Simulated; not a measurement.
# Zn_Ga (+1) in a 54-atom cell of GaN (F-43m)

Wanted: the geometry of Zn_Ga at charge +1 in GaN (F-43m), and the states that it brings. We take a cell of 54 host atoms with 1 Ga taken out and 1 Zn put in.

Calculated with an electronic-structure code; plane-wave PAW DFT, r2SCAN; relaxation of all atoms of a supercell at fixed charge in a uniform background; PAW set soft_1.

The cell holds 54 atoms: 26 Ga, 27 N and 1 Zn. Its edges and angles: a = 9.542 Å, b = 9.542 Å, c = 9.542 Å, α = 60.0°, β = 60.0°, γ = 60.0°. It derives from GaN (space group F-43m). Nearest the centre at fractional (0.333, 0.667, 0.667): Zn35 at 0.00 Å, N30 at 1.95 Å, N18 at 1.95 Å, N34 at 1.95 Å, N36 at 1.95 Å, Ga33 at 3.18 Å, Ga17 at 3.18 Å, Ga29 at 3.18 Å. The cell carries charge +1.

As a file:

```xyz
54
Lattice="0.0000 6.7473 6.7473 6.7473 0.0000 6.7473 6.7473 6.7473 0.0000" Properties=species:S:1:pos:R:3 pbc="T T T"
Ga    0.0000    0.0000    0.0000
N     1.1245    1.1245    1.1245
Ga    2.2491    2.2491    0.0000
N     3.3736    3.3736    1.1245
Ga    4.4982    4.4982    0.0000
N     5.6227    5.6227    1.1245
Ga    2.2491    0.0000    2.2491
N     3.3736    1.1245    3.3736
Ga    4.4982    2.2491    2.2491
N     5.6227    3.3736    3.3736
Ga    6.7473    4.4982    2.2491
N     7.8718    5.6227    3.3736
Ga    4.4982    0.0000    4.4982
N     5.6227    1.1245    5.6227
Ga    6.7473    2.2491    4.4982
N     7.8718    3.3736    5.6227
Ga    8.9964    4.4982    4.4982
N    10.1209    5.6227    5.6227
Ga    0.0000    2.2491    2.2491
N     1.1245    3.3736    3.3736
Ga    2.2491    4.4982    2.2491
N     3.3736    5.6227    3.3736
Ga    4.4982    6.7473    2.2491
N     5.6227    7.8718    3.3736
Ga    2.2491    2.2491    4.4982
N     3.3736    3.3736    5.6227
Ga    4.4982    4.4982    4.4982
N     5.6227    5.6227    5.6227
Ga    6.7473    6.7473    4.4982
N     7.8718    7.8718    5.6227
Ga    4.4982    2.2491    6.7473
N     5.6227    3.3736    7.8718
Ga    6.7473    4.4982    6.7473
N     7.8718    5.6227    7.8718
Zn    8.9964    6.7473    6.7473
N    10.1209    7.8718    7.8718
Ga    0.0000    4.4982    4.4982
N     1.1245    5.6227    5.6227
Ga    2.2491    6.7473    4.4982
N     3.3736    7.8718    5.6227
Ga    4.4982    8.9964    4.4982
N     5.6227   10.1209    5.6227
Ga    2.2491    4.4982    6.7473
N     3.3736    5.6227    7.8718
Ga    4.4982    6.7473    6.7473
N     5.6227    7.8718    7.8718
Ga    6.7473    8.9964    6.7473
N     7.8718   10.1209    7.8718
Ga    4.4982    4.4982    8.9964
N     5.6227    5.6227   10.1209
Ga    6.7473    6.7473    8.9964
N     7.8718    7.8718   10.1209
Ga    8.9964    8.9964    8.9964
N    10.1209   10.1209   10.1209
```

The host's dielectric constants go in as inputs: 6.00 for the electrons alone, 10.56 with the ions, computed on the host (DFPT, PBEsol, on the r2SCAN cell), and a cell off the functional's own equilibrium shifts the ionic part.

The cell's shortest repeat is 9.5 Å.

Spin is on, and the cell's moment is fixed at 2 μB.

| Property | Result |
| --- | --- |
| charge | +1 |
| total moment | 2.00 μB, locked in the input |
| energy gained in the first finished relaxation of this state as set up | 1.24 eV, from the randomly displaced start |
| largest displacement from the ideal sites | 0.06 Å |
| neighbours of Zn35 | N 2.00, N 2.00, N 2.00, N 2.01, Ga 3.17, Ga 3.18, Ga 3.18, Ga 3.18, Ga 3.18, Ga 3.18, Ga 3.18, Ga 3.18, Ga 3.18, Ga 3.18 Å |
| move of Zn35 off its site | 0.01 Å |

**Reading.** At charge +1 the cell relaxes by 1.24 eV from its start (a figure that depends in part on that start) in its first finished relaxation; after the last one (r2SCAN) atoms stand up to 0.06 Å from the ideal sites. The energy fell by 1.239 eV from the randomly displaced start; against the sites as typed, N36 ends farthest off, by 0.06 Å, once the mean shift is taken out. The character of the states at the filling edge was not obtained, because no run with that analysis finished for this charge. Keep in mind: r2SCAN makes the gap too small and tends to spread out bound carriers.

What was the input of the first run?

The input that was used:

qp1_M2.relax/input.yaml

```yaml
crystal:
  lattice:
    - [0.0, 2.24909694, 2.24909694]
    - [2.24909694, 0.0, 2.24909694]
    - [2.24909694, 2.24909694, 0.0]
  atoms:
    - { symbol: Ga, position: [0.0, 0.0, 0.0] }
    - { symbol: "N", position: [0.25, 0.25, 0.25] }
  supercell: [3, 3, 3]
  defects: [{ substitution: { at: 34, symbol: Zn } }]
total_charge: 1
basis:
  ecutwfc: 500
  xc_grid: 2
hamiltonian:
  xc: r2scan
  pseudopotentials: { kind: paw, paw: { folder: soft_1 } }
kpoints:
  mp_grid: { grid: [2, 2, 2], shift: [0.5, 0.5, 0.5] }
magnetization:
  spin_polarized: true
  initial_magnetization: 2
  spin_locking: { lock_magnetization: hard }
scf:
  occupations: { method: fixed }
  max_iter: 80
output:
  forces: true
  charged_corrections:
    epsilon: 6.0
    static_epsilon: 10.56
    defect_position: [0.333333, 0.666667, 0.666667]
relax:
  f_tol: 0.02
  max_steps: 60
  random_displacement: { amplitude: 0.05, seed: 4351 }
checkpoint:
  write: "../qp1_M2.relax.run"
  compress: false
  write_wavefunctions: false
  write_every: 100000
```

Launch:

```
dft run input.yaml --threads 8 --pin off --max-ram 18841MiB --backend cpu --events-out ev --progress --plain --runs-dir out
```

Measured cost: 4.9 min on 8 threads of Arm Neoverse V2, shared host (relaxation of atoms, r2SCAN, spin-polarised, ZnGa26N27, 54 atoms, charge +1, k-mesh 2×2×2, cutoff 500 eV).

[Logs are printed without paths, hosts, clocks, repeated set-up lines and the standing remarks that a program may print on its own settings, such as how far it seeks lower states.]

[Hosts, paths, dates, database ids (printed as entryN), source tags and the programs' standing remarks are cut or masked in the printed files.]

[A defect's name tells the site on which it was built; relaxed atoms can leave that site.]

[For some hosts the program warned that the k-mesh of the response run may be too coarse for force constants and the static dielectric constant; such warnings are not shown here.]
